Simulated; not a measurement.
Entries from a set of simulations; values are calculated unless marked as measured.

### NaMn, from a guessed structure to a relaxed one

The structure is cubic, space group Pm-3m (No. 221). The conventional cell has a = 3.600 Å, b = 3.600 Å, c = 3.600 Å, α = 90.00°, β = 90.00°, γ = 90.00°. Nearest to Mn lie 8 Na at 3.12 Å. Nearest to Na lie 8 Mn at 3.12 Å. Farther neighbours are not listed.

```xyz
2
Lattice="3.5999 0.0000 0.0000 0.0000 3.5999 0.0000 0.0000 0.0000 3.5999" Properties=species:S:1:pos:R:3 pbc="T T T"
Mn    1.8000    1.8000    1.8000
Na    0.0000    0.0000    0.0000
```

```yaml
method: DFT, PBE, plane-wave PAW, files of the set soft_1, scalar-relativistic, ferromagnetic start, cell and ions relaxed at zero pressure; PAW set soft_1 (and 1 further level or step)
program: unnamed code
settings_of_one_run: cutoff 420 eV, 8×8×8 k-mesh, Fermi-Dirac occupations, smearing width 0.05 eV, collinear spin, PAW set soft 1, starting moments 4 0 μB
cost: 2 runs, 8.6 s in all on 4 threads of Arm Neoverse V1, shared host (the runs of this entry)
notes: The run is spin-polarised, with a total moment of 4.26 μB a cell (absolute 4.45). Bands cross the Fermi level, so it is a metal or semimetal at this level.
space_group_relaxed: Pm-3m
conventional_cell: a = 3.600, b = 3.600, c = 3.600 Å; α = 90.0°, β = 90.0°, γ = 90.0°
volume_per_atom: 23.33 Å³ (guess 20.64)
total_moment: 4.26 μB in the cell of 2 atoms
```

NaMn relaxes to Pm-3m with a = 3.600, b = 3.600 and c = 3.600 Å. The guessed volume was 12 % too small.

[Logs are printed without paths, hosts, clocks, repeated set-up lines and the standing remarks that a program may print on its own settings, such as how far it seeks lower states.]

[Hosts, paths, dates, database ids (printed as entryN), source tags and the programs' standing remarks are cut or masked in the printed files.]
